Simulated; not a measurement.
# WSeS (2H monolayer): band gap by G0W0 on LDA, part 2 of 2

How far does one-shot GW move the LDA gap of WSeS (2H monolayer)?

LDA, then G0W0 on it, plane waves, PAW. Known limits of the many-body steps: not at the basis limit; coarse mesh for a sheet; no spin-orbit coupling.

So far. Step 3 (Bands along the symmetry lines): The gap is indirect, with the least direct gap 0.05 eV higher.

## Step 4: The quasiparticle correction

Now the one-shot GW correction: screening in the RPA, then the self-energy of the levels asked for. This step takes PAW set soft_1 files.

This step: G0W0 on LDA, plane waves, PAW; PAW set soft_1.

input.yaml reads:

```yaml
crystal:
  lattice:
    - [3.1853897132, 0.0, 0.0]
    - [-1.5926948566, 2.7586284126, 0.0]
    - [0.0, 0.0, 29.7]
  atoms:
    - { symbol: W, position: [0.3333333333, 0.6666666667, 0.5028869864] }
    - { symbol: S, position: [0.6666666667, 0.3333333333, 0.5543018552] }
    - { symbol: Se, position: [0.6666666667, 0.3333333333, 0.4456981448] }
  periodic: [true, true, false]
kpoints:
  mp_grid: { grid: [6, 6, 1] }
hamiltonian:
  xc: lda
  pseudopotentials: { kind: paw, paw: { folder: soft_1 }, xc_functional: pbe }
scf:
  occupations: { method: fixed }
  convergence: { dr2_threshold: 1.0e-10 }
gw:
  n_empty_bands: 241
  ecut_chi: 55.0
  qp_bands: [v2, c2]
  qp_kpoints: band_edges
  screening: { model: contour_deformation }
```

On the command line:

```bash
$ dft run input.yaml --threads 4 --pin off --max-ram 17510MiB --backend cpu --events-out ev --progress --plain --runs-dir out
```

Numbers of over 12 decimals in the logs are rounded to 6 here.

What it wrote:

```text
[...]
Crystal: 3 atoms, lattice volume = 260.983 Å³
Basis set: ecut = 420 eV, 5127 PW (Γ)
Bands: 22, of which v1, the nominal top of the filled ones, is band 18 counted from 1 (17 counted from 0)
Symmetry: 6 space group operations
[...]
k-points: 7 of 36 (time reversal used)
[...]
SCF iter   1: F=—  HF=-16386.092930 eV  |F-HF|=—  |Δ(HF+E_count)|=         —  Δρ=1.80e-2  dr2=1.57e0  ethr=3.10e-3  ⟨swp⟩=7.4  Hψ=894  notcnv=0  defer=12
[...]
SCF iter  15: F=-16385.639332 eV  HF=-16385.639332 eV  |F-HF|=5.09e-11  |Δ(HF+E_count)|=  1.09e-10  Δρ=6.85e-8  dr2=1.65e-11  ethr=1.00e-12  ⟨swp⟩=10.9  Hψ=869  notcnv=0
SCF 1 converged in 15 iterations: F = -16385.639332 eV  dr2 = 1.65e-11
[...]
G₀W₀ screening: q 1/7
[... further progress lines ...]
SCF converged after 15 iterations
Free energy (F): -16385.639332 eV
[...]
Internal energy: -16385.639332 eV  (E = F + TS)
E sigma→0 (E₀):  -16385.639332 eV
Fermi energy:    -5.669062 eV
[...]
--- Band table (eV; the first three rows and the last of 7) ---
  k-point 0: bands = [... 14 lower, -7.9916, -6.8837, -6.8837, -5.8335, -2.5549, -2.5549, -2.2730, -2.2730]
  k-point 1: bands = [... 14 lower, -8.1109, -7.3271, -7.0445, -6.0640, -3.4053, -2.7641, -2.7436, -1.8451]
  k-point 2: bands = [... 14 lower, -8.5932, -7.6513, -6.8678, -6.8595, -3.3199, -3.0535, -2.0121, -1.0596]
  k-point 6: bands = [... 14 lower, -9.4484, -8.9880, -8.0049, -5.6691, -3.7875, -2.5709, -1.6773, -0.0857]
--- G₀W₀: contour deformation, 6 samples at zero and on the imaginary axis and 2 off it, 36 q-points, 241 empty bands' worth ---
  eigenvalues of the whole cell's RPA ε∞ on this k-mesh (on a slab, of 1 + 4πα/V) = 1.1740, 3.9959, 3.9959; static W/v taken at q = 0 is 0.460652
  gw.qp_kpoints: band_edges: 7 of 7 stored k-points solved, in 1 pass; an edge of the gap read off the rows below is read off those points alone
    ik  band        ε_KS         Σx   Σc(E_QP)       V_xc       Z   E_QP_lin       E_QP  E_QP is
     0    17     -6.8837   -20.2547     1.4788   -18.9766  0.7399    -6.6839    -6.6830  root
     0    18     -5.8335   -18.0430     0.9728   -17.1770  0.7394    -5.7269    -5.7267  root
     0    19     -2.5549   -13.8165    -3.8397   -18.6593  0.7370    -1.5162    -1.5518  root
     0    20     -2.5549   -13.8165    -3.8397   -18.6593  0.7370    -1.5162    -1.5518  root
     1    17     -7.0445   -18.2614     2.0256   -16.1412  0.7415    -7.1393    -7.1391  root
     1    18     -6.0640   -18.7894     1.1918   -17.7237  0.7355    -5.9383    -5.9379  root
     1    19     -3.4053   -12.7861    -3.4781   -17.1667  0.7482    -2.4769    -2.5027  root
     1    20     -2.7641   -13.5172    -3.9292   -18.4541  0.7456    -1.7220    -1.7565  root
     2    17     -6.8678   -19.4107     1.9041   -17.5630  0.7387    -6.8115    -6.8114  root
     2    18     -6.8595   -18.5651     1.5349   -17.1073  0.7278    -6.7825    -6.7823  root
     2    19     -3.3199   -13.3830    -3.7554   -18.0604  0.7418    -2.3693    -2.3979  root
     2    20     -3.0535   -15.3896    -3.8917   -20.3077  0.7324    -1.9878    -2.0270  root
     3    17     -6.5720   -18.0574     1.5601   -16.4777  0.7388    -6.5917    -6.5916  root
     3    18     -6.5442   -18.7903     1.9175   -16.8765  0.7443    -6.5405    -6.5405  root
     3    19     -2.8087   -16.7084    -4.3366   -22.1465  0.7238    -1.6572    -1.7073  root
     3    20     -2.5399   -14.3257    -4.3027   -19.5839  0.7240    -1.5420    -1.5844  root
     4    17     -7.0421   -18.7365     2.1136   -16.5504  0.7377    -7.1148    -7.1146  root
     4    18     -6.3676   -19.3943     1.4620   -18.0654  0.7334    -6.2349    -6.2345  root
     4    19     -3.8398   -13.0522    -3.3778   -17.3177  0.7494    -2.9295    -2.9521  root
     4    20     -2.9387   -14.4562    -4.0174   -19.4860  0.7351    -1.8875    -1.9263  root
     5    17     -7.6357   -19.0779     2.5266   -16.4295  0.7225    -7.7580    -7.7576  root
     5    18     -6.1807   -18.7446     1.1338   -17.7625  0.7388    -6.0296    -6.0291  root
     5    19     -3.2338   -14.5540    -3.6948   -19.1978  0.7379    -2.2541    -2.2848  root
     5    20     -2.4289   -15.9040    -4.5202   -21.4907  0.7189    -1.3098    -1.3624  root
     6    17     -8.0049   -19.7568     2.7104   -16.9547  0.7086    -8.0969    -8.0965  root
     6    18     -5.6691   -18.7282     0.6363   -18.3149  0.7419    -5.4469    -5.4460  root
     6    19     -3.7875   -15.6618    -3.5430   -20.2330  0.7410    -2.7274    -2.7593  root
     6    20     -2.5709   -12.3651    -4.0243   -17.3404  0.7439    -1.5882    -1.6199  root
```

The job ended after 53 s (4 threads of Arm Neoverse V2, shared host; peak memory 1.9 GiB).

Numbers from this step:

| Property | Result |
| --- | --- |
| bands summed | 259 |
| plane waves in the screening matrix | 209 |
| q-points in the mesh | 36 |
| G0W0 gap on the mesh | 2.494 eV |
| k of the valence top | 0.3333, 0.3333, 0 |
| k of the conduction bottom | 0.1667, 0.1667, 0 |
| starting gap on the mesh | 1.829 eV |
| Z at the valence top | 0.7419 |
| Z at the conduction bottom | 0.7494 |
| least direct G0W0 gap on the computed points | 2.687 eV |

The gap on the mesh goes from 1.83 eV to 2.49 eV, a correction of +0.66 eV. Between the two edge states, bare exchange in place of the xc potential would open the gap by 4.68 eV, and correlation takes back 4.01 eV.

Limits: finite bands, cutoff and mesh; coarse mesh for a sheet; no spin-orbit coupling. v1 is the top filled band, c1 the lowest empty one. The levels before and after the correction (eV, zero at the valence-band top of each column):

|  | conduction bottom | valence top |
| --- | --- | --- |
| Kohn-Sham | 1.83 | 0.00 |
| G0W0 | 2.49 | 0.00 |

|  | level | occupation | energy (eV) |
| --- | --- | --- | --- |
| Kohn-Sham | (0.167 0.167 0) v2 | 2 | -1.373 |
| Kohn-Sham | (0.167 0.167 0) v1 | 2 | -0.699 |
| Kohn-Sham | (0.167 0.167 0) c1 | 0 | 1.829 |
| Kohn-Sham | (0.167 0.167 0) c2 | 0 | 2.730 |
| Kohn-Sham | (0.333 0.333 0) v2 | 2 | -2.336 |
| Kohn-Sham | (0.333 0.333 0) v1 | 2 | 0.000 |
| Kohn-Sham | (0.333 0.333 0) c1 | 0 | 1.882 |
| Kohn-Sham | (0.333 0.333 0) c2 | 0 | 3.098 |
| G0W0 | (0.167 0.167 0) v2 | 2 | -1.669 |
| G0W0 | (0.167 0.167 0) v1 | 2 | -0.788 |
| G0W0 | (0.167 0.167 0) c1 | 0 | 2.494 |
| G0W0 | (0.167 0.167 0) c2 | 0 | 3.520 |
| G0W0 | (0.333 0.333 0) v2 | 2 | -2.651 |
| G0W0 | (0.333 0.333 0) v1 | 2 | 0.000 |
| G0W0 | (0.333 0.333 0) c1 | 0 | 2.687 |
| G0W0 | (0.333 0.333 0) c2 | 0 | 3.826 |

The parts of the quasiparticle energy at the two band edges (eV; QP = start + Σx + Σc − Vxc):

| run | edge | start | Σx | Σc | Vxc | Z | QP |
| --- | --- | --- | --- | --- | --- | --- | --- |
| G0W0 | valence top | -5.67 | -18.73 | 0.64 | -18.31 | 0.74 | -5.45 |
| G0W0 | conduction bottom | -3.84 | -13.05 | -3.38 | -17.32 | 0.75 | -2.95 |

## Step 5: What spin-orbit coupling does to the gap

Spin-orbit coupling can split or shift the edges; a non-collinear run measures by how much.

This step: DFT, LDA with spin-orbit coupling, plane waves, PAW; PAW set soft_1.

input.yaml reads:

```yaml
crystal:
  lattice:
    - [3.1853897132, 0.0, 0.0]
    - [-1.5926948566, 2.7586284126, 0.0]
    - [0.0, 0.0, 29.7]
  atoms:
    - { symbol: W, position: [0.3333333333, 0.6666666667, 0.5028869864] }
    - { symbol: S, position: [0.6666666667, 0.3333333333, 0.5543018552] }
    - { symbol: Se, position: [0.6666666667, 0.3333333333, 0.4456981448] }
  periodic: [true, true, false]
kpoints:
  mp_grid: { grid: [9, 9, 1] }
  band_path:
    path:
      - [0.0, 0.0, 0.0]
      - [0.5, 0.0, 0.0]
      - [0.3333333333, 0.3333333333, 0.0]
      - [0.1666666667, 0.1666666667, 0.0]
    npoints: 1
hamiltonian:
  xc: lda
  pseudopotentials: { kind: paw_fr, paw: { folder: soft_1 }, xc_functional: pbe }
scf:
  occupations: { method: fixed }
  n_extra_bands: 10
magnetization:
  noncollinear: true
  spin_orbit: true
output:
  eigenvalues: true
  forces: true
  stress: true
  write_density: true
  write_potential: true
  elf: true
  volumetric_format: npy
```

What it wrote:

```text
[...]
non-collinear run that drives no moment, with spin-orbit: no starting moment large enough to seed its density (crystal.atoms[].spin), no starting occupations that ask for one, no magnetisation constraint and no magnetic field, so the semilocal B_xc is pinned to zero
Crystal: 3 atoms, lattice volume = 260.983 Å³
Basis set: ecut = 420 eV, 5127 PW (Γ)
Bands: 46, of which v1, the nominal top of the filled ones, is band 36 counted from 1 (35 counted from 0)
Symmetry: 6 space group operations + 6 with time reversal
[...]
k-points: 12 of 81 (time reversal used)
Projection manifold: j_resolved (fully-relativistic pseudo-atomic orbitals)
[...]
SCF iter   1: F=—  HF=-16409.913863 eV  |F-HF|=—  |Δ(HF+E_count)|=         —  Δρ=1.84e-2  dr2=1.58e0  dr2_m=0.00e0 (ungated)  ethr=3.10e-3  |M|=0.00e0 ∫|m|=0.00e0 μB  |m|>n=0.0e0 m-floor=0.0e0 τ_xc=0.0e0  β_m=0.30  ⟨swp⟩=7.6  Hψ=3037  notcnv=0  defer=68
[...]
spin=Noncollinear: Resta preconditioning applied to the charge; magnetization (m_x, m_y, m_z) channels mix plain (no charge-response kernel on spin).
SCF iter   2: F=—  HF=-16409.592524 eV  |F-HF|=—  |Δ(HF+E_count)|=   3.21e-1  Δρ=1.24e-2  dr2=5.88e-1  dr2_m=0.00e0 (ungated)  ethr=3.10e-3  |M|=0.00e0 ∫|m|=0.00e0 μB  |m|>n=0.0e0 m-floor=0.0e0 τ_xc=0.0e0  β_m=0.40  ⟨swp⟩=3.8  Hψ=974  notcnv=0  defer=67
[...]
SCF iter  10: F=-16409.439773 eV  HF=-16409.439773 eV  |F-HF|=5.09e-8  |Δ(HF+E_count)|=   4.11e-7  Δρ=3.79e-6  dr2=6.34e-8  dr2_m=0.00e0 (ungated)  ethr=2.78e-10  |M|=0.00e0 ∫|m|=0.00e0 μB  |m|>n=0.0e0 m-floor=0.0e0 τ_xc=0.0e0  ⟨swp⟩=37.3  Hψ=8634  notcnv=0
SCF 1 converged in 10 iterations: F = -16409.439773 eV  dr2 = 6.34e-8
[...]
SCF converged after 10 iterations
Magnetization: |M| = 0.0000 μB,  M = (+0.0000, +0.0000, +0.0000) μB
Absolute magnetization: 0.0000 μB (∫|m|)
  site 0: m = (+0.0000, +0.0000, +0.0000) μB, |m| = 0.0000 μB  (R = 0.99 Å)
  site 1: m = (+0.0000, +0.0000, +0.0000) μB, |m| = 0.0000 μB  (R = 0.99 Å)
  site 2: m = (+0.0000, +0.0000, +0.0000) μB, |m| = 0.0000 μB  (R = 1.03 Å)
Free energy (F): -16409.439773 eV
[...]
Internal energy: -16409.439773 eV  (E = F + TS)
E sigma→0 (E₀):  -16409.439773 eV
Fermi energy:    -5.443867 eV
[...]
--- Forces (eV/Å), atoms counted from 1 ---
  atom   1  W     -0.00000000    -0.00000000     0.00511010
  atom   2  S     -0.00000000     0.00000000     0.00234969
  atom   3  Se     0.00000000     0.00000000    -0.00744791
  max |Σ_I F_I| component: 1.19e-5 eV/Å
--- 2D stress c σ (N/m, compression-positive) ---
       -0.010042       0.000000       0.000000
        0.000000      -0.010042       0.000000
        0.000000       0.000000       0.000000
  P = ½ c Tr σ = -0.0100 N/m
--- Band table (eV; the first three rows and the last of 12) ---
  k-point 0: bands = [... 32 lower, -6.7480, -6.7480, -5.7823, -5.7823, -2.6501, -2.6501, -2.5287, -2.5287, ... 6 higher]
  k-point 1: bands = [... 32 lower, -6.9051, -6.8158, -5.8904, -5.8339, -3.0527, -3.0111, -2.7972, -2.6930, ... 6 higher]
  k-point 2: bands = [... 32 lower, -7.1492, -7.1341, -6.3467, -6.3125, -3.6714, -3.5147, -2.9575, -2.9149, ... 6 higher]
  k-point 11: bands = [... 32 lower, -8.0485, -7.9781, -5.8749, -5.4439, -3.8296, -3.7908, -2.5672, -2.5376, ... 6 higher]
  ° read free of the cell's end (the report's vacuum.weakly_bound_levels)
```

The job ended after 17 s (4 threads; peak memory 1.3 GiB; 63 s of CPU time).

This step gave:

```
gap                             : 1.507 eV
valence top at                  : K
conduction bottom at            : k = (0.167, 0.167, 0.000)
least direct gap                : 1.614 eV
cell height                     : 29.7 Å
thickness between outer atoms   : 3.226 Å
ionisation potential (top face) : 5.799 eV
electron affinity (top face)    : 4.292 eV
```

The gap stands −0.32 eV against LDA.

With spin-orbit coupling the LDA gap goes from 1.830 eV to 1.507 eV, a change of −0.323 eV, read at the same corners and edge points and on the mesh. Added to the G0W0 gap, 2.494 eV, it gives 2.171 eV.

## Step 6: Outcome

```json
{"LDA gap": "1.83 eV, indirect", "G0W0 gap on the mesh": "2.49 eV, from k = (0.333, 0.333, 0.000) to k = (0.167, 0.167, 0.000)", "with the spin-orbit change": "2.17 eV", "GW settings": "6×6×1 mesh, 241 empty bands, screening to 55 eV, PAW set soft_1 files", "known limits": "not at the basis limit; coarse mesh for a sheet"}
```

The correction moves the gap on the mesh from 1.83 eV to 2.49 eV (+0.66 eV): the valence edge shifts by +0.22 eV and the conduction edge by +0.89 eV on the run's own scale; in a sheet such absolute shifts are far from their band limit. Z is 0.74 and 0.75 at the edges, as usual for well-defined quasiparticles. The GW step took 53 s, about 12 times the 4.4 s of the LDA step. The run is at finite bands, cutoff and mesh; with a second rung (115 bands and 30 eV gave 2.43 eV, 259 bands and 55 eV 2.49 eV), a line in one over the bands estimates the limit at 2.55 eV on this mesh. Against experiment, by G0W0@LDA with the spin-orbit change: the direct gap of 2.42 eV lies +0.58 eV from the measured 1.84 eV (exciton, 300 K, 2024). An exciton line or allowed optical edge lies below the quasiparticle gap by the binding energy; a forbidden edge can push the onset above it. The computed sheet is free-standing; a substrate or cover screens it further and lowers both gap and binding, while the exciton line moves little. The step to the limit would move the fundamental gap by +0.05 eV. The calculation has static nuclei and no excitons; a measured gap holds zero-point and thermal motion, which mostly lowers it. The mesh in the plane is coarse for a sheet; gap and any exciton binding can still move on denser ones.

[Paths, hosts, dates, memory and timing lines, banners, echoed tables and standing remarks are left out of the program output.]

[Logs are printed without paths, hosts, clocks, repeated set-up lines and the standing remarks that a program may print on its own settings, such as how far it seeks lower states.]

[Runs of the session that timed out or met a known fault of the program may be left out.]

[Cells called generated may have been cut or substituted from an entry of the Crystallography Open Database or the Materials Project.]

[Hosts, paths, dates, database ids (printed as entryN), source tags and the programs' standing remarks are cut or masked in the printed files.]
